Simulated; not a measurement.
# YbI2 (P-3m1): from the cell to its phonons, part 2 of 3

Wanted: phonon frequencies of YbI2 (P-3m1) and what follows from them.

DFT PBEsol+U, scalar-relativistic, plane waves, PAW.

So far: The starting structure; Relaxation.

## Step 3: Relaxation

The relaxation is repeated from its end on the same settings, as a check that it has come to rest.

Input file input.yaml:

```yaml
crystal:
  lattice:
    - [4.4183773029, 0.0, 0.0]
    - [-2.2091886515, 3.8264269878, 0.0]
    - [0.0, 0.0, 7.1288093104]
  atoms:
    - { symbol: Yb, position: [0.0, 0.0, 0.0] }
    - { symbol: I, position: [0.3333333333, 0.6666666667, 0.751014434] }
    - { symbol: I, position: [0.6666666667, 0.3333333333, 0.248985566] }
kpoints:
  mp_grid: { grid: [6, 6, 4] }
hamiltonian:
  xc: pbesol
  hubbard: { sites: [{ species: Yb, l: f, u_eff: 6.0 }] }
scf:
  occupations: { method: gaussian, width: 0.02 }
output:
  forces: true
  stress: true
  eigenvalues: true
relax:
  adjacent_minimum: "off"
  f_tol: 0.005
  max_steps: 80
  cell: { stress_tol: 0.05 }
```

Command:

```bash
$ dft run input.yaml --threads 4 --pin off --max-ram 14336MiB --backend cpu --events-out ev --progress --plain --runs-dir out
```

Numbers of over 12 decimals in the logs are rounded to 6 here.

Output:

```text
[...]
Crystal: 3 atoms, lattice volume = 120.524 Å³
Basis set: ecut = 420 eV, 2345 PW (Γ), exchange–correlation on 60×60×96 points (8 copies of the dense FFT grid, shifted against one another)
Bands: 35, of which v1, the nominal top of the filled ones, is band 29 counted from 1 (28 counted from 0)
Symmetry: 12 space group operations
[...]
k-points: 24 of 144
[...]
Occupation matrices written to <dir>
--- Relaxed structure (1 steps of the walk, 1 accepted, 1 SCFs on fresh bases) ---
[...]
cell:  # Å, volume = 120.5239 Å³
    - [4.418377, 2.886768410179267e-11, 0.0]
    - [-2.209189, 3.826427, 0.0]
    - [0.0, 0.0, 7.1288093104]
  atoms:
    - { symbol: Yb, position: [0.0, 0.0, 0.0] }
    - { symbol: I, position: [0.333333, 0.666667, 0.751014434] }
    - { symbol: I, position: [0.666667, 0.333333, 0.248986] }
[key lines of the parts left out:]
SCF converged after 7 iterations
Free energy (F): -28545.478381 eV
Fermi energy:    7.428349 eV
P = ⅓ Tr σ = -0.0351 GPa (-0.351 kbar)
```

Run time: 5.4 s. Hardware: 4 threads of Arm Neoverse V1, shared host; peak memory 0.55 GiB; 20 s of CPU time.

Little changed from the start: no atom moved by 0.005 Å and no cell edge by 0.1 %.

In this step the volume went from 40.17 to 40.17 Å³/atom.

## Step 4: Tight relaxation

Phonons need a cell at rest on their own settings, so the relaxation is repeated with tight tolerances on forces and stress on the k mesh and occupations of the first response run.

input.yaml, the sections that differ from step 3:

```yaml
scf:
  occupations: { method: fixed }
output:
  forces: true
  stress: true
  eigenvalues: true
  write_density: true
  write_potential: true
  elf: true
  volumetric_format: npy
relax:
  adjacent_minimum: "off"
  f_tol: 0.001
  max_steps: 60
  cell: { stress_tol: 0.01 }
# crystal, kpoints, hamiltonian: as in step 3
```

Output:

```text
[...]
Crystal: 3 atoms, lattice volume = 120.524 Å³
Basis set: ecut = 420 eV, 2345 PW (Γ), exchange–correlation on 60×60×96 points (8 copies of the dense FFT grid, shifted against one another)
Bands: 35, of which v1, the nominal top of the filled ones, is band 29 counted from 1 (28 counted from 0)
Symmetry: 12 space group operations
[...]
k-points: 24 of 144
[...]
Occupation matrices written to <dir>
--- Relaxed structure (5 steps of the walk, 5 accepted, 1 SCFs on fresh bases) ---
[...]
cell:  # Å, volume = 120.0347 Å³
    - [4.416872, 2.885784758988984e-11, 0]
    - [-2.208436, 3.825123, 0]
    - [0, 0, 7.104713]
  atoms:
    - { symbol: Yb, position: [0, 0, 0] }
    - { symbol: I, position: [0.333333, 0.666667, 0.750303] }
    - { symbol: I, position: [0.666667, 0.333333, 0.249697] }
[key lines of the parts left out:]
SCF converged after 7 iterations
Free energy (F): -28545.478429 eV
Fermi energy:    6.016979 eV
P = ⅓ Tr σ = 0.0008 GPa (0.008 kbar)
```

The job ended after 14 s (4 threads; peak memory 0.56 GiB).

Relaxation path:

| step | energy less that of the first step (eV) | largest force component (eV/Å) | pressure (GPa) | volume (Å³) |
| --- | --- | --- | --- | --- |
| 1 | 0.0000 | 0.0037 | -0.04 | 120.52 |
| 2 | -0.0001 | 0.0000 | -0.01 | 120.34 |
| 3 | -0.0001 | 0.0002 | 0.00 | 120.09 |
| 4 | -0.0002 | 0.0008 | 0.01 | 120.05 |
| 5 | -0.0002 | 0.0001 | 0.00 | 120.03 |
| 6* | 0.0000 | 0.0001 | 0.00 | 120.03 |

Relaxation steps marked * repeat the geometry before them on a plane-wave basis chosen anew for their cell, so energy and pressure can jump there.

Forces are held to the 12 operations that the run works with; a distortion that breaks them can't arise in this run.

| conventional cell, symmetrised | before | after | change |
| --- | --- | --- | --- |
| a (Å) | 4.418 | 4.417 | -0.0 % |
| b (Å) | 4.418 | 4.417 | -0.0 % |
| c (Å) | 7.129 | 7.105 | -0.3 % |
| volume (Å³/atom) | 40.17 | 40.01 | -0.4 % |

Final coordinates:

```xyz
3
Lattice="4.4169 0.0000 0.0000 -2.2084 3.8251 0.0000 0.0000 0.0000 7.1047" Properties=species:S:1:pos:R:3 pbc="T T T"
Yb    0.0000    0.0000    0.0000
I     0.0000    2.5501    5.3307
I     2.2084    1.2750    1.7740
```

Numbers from this step:

```
pressure           : 7.99e-4 GPa
gap on the k-mesh  : 2.920 eV
volume per atom    : 40.01 Å³
direct gap on mesh : 3.234 eV
```

Valence density in the ac plane at fractional y = 0.333, with atoms of I within 0.2 Å of it. It is the smooth field of the valence electrons, not physical close to the nuclei.

Ten steps, logarithmic in the rise over the least value, from '_' (0 e/Å³) to '@' (17 e/Å³), each cell a mean:
```
__......____________________
..........__________________
..........__________________
....::......________________
..::::::....______________..
..::::::....________________
..........__________________
__........__________________
____________________________
____________________________
____________________________
________________......______
____________....::::::....__
__________....::--==----::..
__________..::==**####==--..
..________::--++%%@@@@**--::
..______..::--**@@@@@@##==::
..______....--==##%%%%++--::
..________..::--==++++--::..
__________....::::----::....
____..______..............__
__......____________________
```
Columns run along a (4.4 Å), rows up along c (7.1 Å). Atoms in or near the plane, at fractional coordinates: I at (0.67, 0.25).

ELF in the ac plane at fractional y = 0.333, with atoms of I within 0.2 Å of it. It is the smooth field of the valence electrons, not physical close to the nuclei.

Ten even steps from '_' (0.01) to '@' (0.77), each cell a mean:
```
____..________....::....____
............______________..
====++++==--::__________..--
##%%%%%%%%**--..________::++
@@@@@@@@@@##==..______..--**
@@@@@@@@@@##==..________--##
%%@@@@@@@@##--..________--**
##@@@@@@%%++::__________..==
++######++--______________::
..--==--::__________________
______________..--==--::____
__________..==##@@@@@@%%++::
::______..++%%@@@@@@@@@@@@**
++..____==%%@@@@%%%%%%@@@@@@
##::__..++@@@@%%**++**%%@@@@
##--__::**@@%%##------**%%@@
%%--__::**@@%%**--==::++%%@@
##::__..++@@%%##==--==**%%@@
==..____--%%@@%%##**##%%@@%%
..______..==%%@@%%%%%%@@%%++
__________..==##%%%%%%%%++::
____________..--++****==::__
```
Columns run along a (4.4 Å), rows up along c (7.1 Å). Atoms in or near the plane, at fractional coordinates: I at (0.67, 0.25).

Electrostatic potential energy in the ac plane at fractional y = 0.333, with atoms of I within 0.2 Å of it. With pseudopotentials it is smooth inside the atoms' cores, unlike the true potential.

Ten even steps from '0' (-11 eV) to '9' (12 eV), each cell a mean:
```
76667889999988
77777889999988
87778899999998
87778899999998
87778899999999
87778899999999
88778999999999
98889999999999
99999999999999
99999999999999
99999999999999
99999999988999
99999987656789
99999974100368
99999840142037
89999720798106
89998710899205
88888730375016
88888851000047
87778876433678
77667888877888
76667888999988
```
Columns run along a (4.4 Å; values clipped at the 3rd and 97th percentile), rows up along c (7.1 Å). Atoms in or near the plane, at fractional coordinates: I at (0.67, 0.25).

The largest force component left is 0.11 meV/Å and the pressure is 0.001 GPa, within the tolerances set. The cell now holds 40.01 Å³/atom.

## Step 5: Zone-centre response

The zone centre comes first: it holds the modes that light can see, as far as symmetry allows. The response to a homogeneous field gives the Born charges and the dielectric tensor.

Input file input.yaml:

```yaml
crystal:
  lattice:
    - [4.4168717702, 0.0, 0.0]
    - [-2.2084358851, 3.8251231582, 0.0]
    - [0.0, 0.0, 7.1047133531]
  atoms:
    - { symbol: Yb, position: [0.0, 0.0, 0.0] }
    - { symbol: I, position: [0.3333333333, 0.6666666667, 0.7503025151] }
    - { symbol: I, position: [0.6666666667, 0.3333333333, 0.2496974849] }
kpoints:
  mp_grid: { grid: [6, 6, 4] }
hamiltonian:
  xc: pbesol
  hubbard: { sites: [{ species: Yb, l: f, u_eff: 6.0 }] }
scf:
  occupations: { method: fixed }
  convergence: { dr2_threshold: 1.0e-10 }
output:
  eigenvalues: true
phonons:
  method: dfpt
  dielectric: true
  rigid_motions: translations
```

Output:

```text
[...]
Crystal: 3 atoms, lattice volume = 120.035 Å³
Basis set: ecut = 420 eV, 2333 PW (Γ), exchange–correlation on 60×60×96 points (8 copies of the dense FFT grid, shifted against one another)
Bands: 35, of which v1, the nominal top of the filled ones, is band 29 counted from 1 (28 counted from 0)
Symmetry: 12 space group operations
k-points: 47 of 144 (irreducible under 2 space group operations, time reversal used)
[...]
SCF iter  13: F=-28545.478429 eV  HF=-28545.478429 eV  |F-HF|=7.28e-12  |Δ(HF+E_count)|=  1.89e-10  Δρ=6.44e-8  dr2=7.11e-12  ethr=1.00e-12  ⟨swp⟩=16.5  Hψ=12539  notcnv=0
SCF 1 converged in 13 iterations: F = -28545.478429 eV  dr2 = 7.11e-12
[...]
NSCF: frozen V_eff on 24 k-points
[...]
DFPT response loops at q = (0, 0, 0) (fractional): preconditioner auto → none (the input reference at scf.mixing.eps_inf says where Resta's filter doesn't serve); β = 0.50; Anderson in place of MSR1
DFPT response loops at Γ: preconditioner auto → none (the input reference at scf.mixing.eps_inf says where Resta's filter doesn't serve); β = 0.50; Broyden in place of MSR1
── the response to a field inside a basis, on 6×6×4 k-points: an SCF that follows is theirs, and a resumed run solves both again ──
Bands: 30, of which v1, the nominal top of the filled ones, is band 29 counted from 1 (28 counted from 0)
k-points: 42 of 144 (irreducible under 4 space group operations)
[...]
Eigensolver: Dense (42 Hₖ)
SCF iter   1: F=—  HF=-28545.466712 eV  |F-HF|=—  |Δ(HF+E_count)|=         —  Δρ=1.23e-4  dr2=3.54e-6  ethr=1.00e-1
[...]
SCF iter   7: F=-28545.466716 eV  HF=-28545.466716 eV  |F-HF|=7.28e-11  |Δ(HF+E_count)|=   1.61e-9  Δρ=1.58e-7  dr2=5.65e-11  ethr=1.68e-12
SCF 1 converged in 7 iterations: F = -28545.466716 eV  dr2 = 5.65e-11
[...]
SCF converged after 13 iterations
Free energy (F): -28545.478429 eV
[...]
Internal energy: -28545.478429 eV  (E = F + TS)
E sigma→0 (E₀):  -28545.478429 eV
Fermi energy:    6.016981 eV
[...]
--- Band table (eV; the first three rows and the last of 47) ---
  k-point 0: bands = [... 25 lower, 5.5669, 5.9819, 5.9819, 6.0170, 9.3639, 10.3656, 10.3656, 10.3898, ... 2 higher]
  k-point 1: bands = [... 25 lower, 5.5669, 5.8235, 5.9561, 5.9561, 9.7089, 10.3279, 10.3279, 10.5463, ... 2 higher]
  k-point 2: bands = [... 25 lower, 5.5669, 5.7235, 5.9309, 5.9309, 9.8178, 10.2916, 10.2916, 10.9208, ... 2 higher]
  k-point 46: bands = [... 25 lower, 5.5531, 5.5640, 5.6210, 5.6477, 9.6914, 10.6435, 11.4181, 11.7523, ... 2 higher]
Occupation matrices written to <dir>
--- Phonons (Γ-DFPT): 4 representative perturbations + reference (Σ response iterations 39) ---
  k mesh reduced under 2 symmetry operations, with k and −k counted as one. Each operation leaves every solved perturbation unchanged. A smaller set is not considered because the run has a Hubbard term
  ASR residual: 3.293e-5 → 0.000e0 eV/Å²; symmetrization residual: 1.527e-7 eV/Å²
  ASR residual per site (eV/Å²): 2.19e-5 3.29e-5 3.29e-5
  Γ frequencies (cm⁻¹): 0.00 0.00 0.00 73.18 73.18 92.78 93.61 93.61 122.94
  ε∞ (high-frequency dielectric tensor):
        4.312843     0.000000     0.000000
        0.000000     4.312843    -0.000000
        0.000000    -0.000000     3.674372
  ε⁰ (static dielectric tensor: ions relaxed, cell fixed):
        7.143637     0.000000     0.000000
        0.000000     7.143637     0.000000
        0.000000     0.000000     4.206821
  ε⁰ − ε∞ (ionic part):
        2.830794     0.000000     0.000000
        0.000000     2.830794     0.000000
        0.000000     0.000000     0.532450
  softest optical mode at Γ: 73.18 cm⁻¹; the repairs (sum rule, projections) moved no ω² at Γ by more than (0.27 cm⁻¹)²
  Born effective charges Z* (e; rows j = field, columns β = displacement):
    site 0:
         2.49528    0.00000    0.00000
         0.00000    2.49528   -0.00000
         0.00000   -0.00000    1.42126
    site 1:
        -1.24764   -0.00000   -0.00000
        -0.00000   -1.24764    0.00000
        -0.00000    0.00000   -0.71063
    site 2:
        -1.24764   -0.00000   -0.00000
        -0.00000   -1.24764    0.00000
        -0.00000    0.00000   -0.71063
  Z* charge neutrality: 7.994e-3 e pre-enforcement
  solved inside a basis spanned on kpoints, on 6×6×4 k-points, its susceptibility summed on 10×10×6: ε∞ is read to err by 1.2e-2, Z* by 2.9e-2 e (field_mesh: kpoints solves on kpoints); Z* is corrected for what the basis lacks
  optical modes at Γ without the LO–TO term, one row a degenerate level:
      ω (cm⁻¹)  modes    IR ((D/Å)²/amu)
         73.18      2             0.0000
         92.78      1             0.0000
         93.61      2             2.7922
        122.94      1             0.4529
  optical modes at Γ + LO–TO along q̂ = [1.0000, 0.0000, 0.0000]:
      ω (cm⁻¹)  modes    IR ((D/Å)²/amu)
         73.18      2             0.0000
         92.78      1             0.0000
         93.61      1             1.3961
        120.48      1             1.3961
        122.94      1             0.4529
  optical modes at Γ + LO–TO along q̂ = [0.0000, 1.0000, 0.0000]:
      ω (cm⁻¹)  modes    IR ((D/Å)²/amu)
         73.18      2             0.0000
         92.78      1             0.0000
         93.61      1             1.3961
        120.48      1             1.3961
        122.94      1             0.4529
  optical modes at Γ + LO–TO along q̂ = [0.0000, 0.0000, 1.0000]:
      ω (cm⁻¹)  modes    IR ((D/Å)²/amu)
         73.18      2             0.0000
         92.78      1             0.0000
         93.61      2             2.7922
        131.55      1             0.4529
```

Run time: 1.7 min. Hardware: 4 threads; peak memory 1.8 GiB; 6.4 min of CPU time.

Numbers from this step:

```
sum-rule residual before enforcement                    : 3.29e-5 eV/Å²
miss of the charge sum rule                             : 0.007994 e
estimated error of the dielectric tensor                : 0.01202
estimated error of the Born charges                     : 0.02875 e
point group                                             : -3m
highest optical mode at the zone centre (no LO-TO term) : 122.9 cm⁻¹
lowest optical zone-centre mode                         : 73.18 cm⁻¹
mean high-frequency dielectric constant                 : 4.100
largest Born charge (third of the trace)                : 2.137 e
mean static dielectric constant                         : 6.165
top of the zone-centre spectrum with the field          : 131.6 cm⁻¹
```

Without the LO-TO term. Patterns of degenerate modes are one choice out of their space. The modes at Γ (shares of kinetic energy by element, %):

| mode | frequency (cm⁻¹) | symmetry | Yb % | I % |
| --- | --- | --- | --- | --- |
| 1 | 0.0 | acoustic | 41 | 59 |
| 2 | 0.0 | acoustic | 41 | 59 |
| 3 | 0.0 | acoustic | 41 | 59 |
| 4 | 73.2 | Eg | 0 | 100 |
| 5 | 73.2 | Eg | 0 | 100 |
| 6 | 92.8 | A1g | 0 | 100 |
| 7 | 93.6 | Eu | 59 | 41 |
| 8 | 93.6 | Eu | 59 | 41 |
| 9 | 122.9 | A2u | 59 | 41 |

Displacements in mode 5 (73.2 cm⁻¹), the largest set to 1:
```
Yb1  0.00  0.00  0.00
I2   0.23  1.00  0.00
I3  -0.23 -1.00  0.00
```

Displacements in mode 9 (122.9 cm⁻¹), the largest set to 1:
```
Yb1  0.00  0.00  1.00
I2   0.00  0.00 -0.68
I3   0.00  0.00 -0.68
```

Optical modes at the zone centre, without and with the macroscopic field of the longitudinal modes; each column is sorted by frequency, so a row need not hold one and the same mode. Modes with and without the field, by row:

| rank among optical modes | no field (cm⁻¹) | q along (1, 0, 0) (cm⁻¹) | q along (0, 0, 1) (cm⁻¹) |
| --- | --- | --- | --- |
| 1 | 73.2 | 73.2 | 73.2 |
| 2 | 73.2 | 73.2 | 73.2 |
| 3 | 92.8 | 92.8 | 92.8 |
| 4 | 93.6 | 93.6 | 93.6 |
| 5 | 93.6 | 120.5 | 93.6 |
| 6 | 122.9 | 122.9 | 131.6 |

Born charge (rows field, columns displacement) (e), principal values of the symmetric part by kind of site:

| atom | atoms with these values | low | middle | high | mean |
| --- | --- | --- | --- | --- | --- |
| Yb1 | 1 | 1.42 | 2.50 | 2.50 | 2.14 |
| I2 | 2 | -1.25 | -1.25 | -0.71 | -1.07 |

In full for Yb1:

```
2.50 0.00 0.00
0.00 2.50 0.00
0.00 0.00 1.42
```

High-frequency dielectric tensor:

```
4.31 0.00 0.00
0.00 4.31 0.00
0.00 0.00 3.67
```

Static dielectric tensor (ions relaxed, fixed cell):

```
7.14 0.00 0.00
0.00 7.14 0.00
0.00 0.00 4.21
```

Transverse modes. Lines of the infrared spectrum (strongest = 100):

| position (cm⁻¹) | relative intensity |
| --- | --- |
| 73 | 0.0 |
| 93 | 0.0 |
| 94 | 100 |
| 123 | 16 |

Before it was imposed, the acoustic sum rule was missed by 3.3e-5 eV/Å² and the charge sum rule by 0.0080 e. Small misses are needed for a sound result but don't prove that mesh and cutoff are converged. The lowest optical mode is real, 73.2 cm⁻¹.

(Continued in part 3 of 3.)

[Logs are printed without paths, hosts, clocks, repeated set-up lines and the standing remarks that a program may print on its own settings, such as how far it seeks lower states.]

[Hosts, paths, dates, database ids (printed as entryN), source tags and the programs' standing remarks are cut or masked in the printed files.]
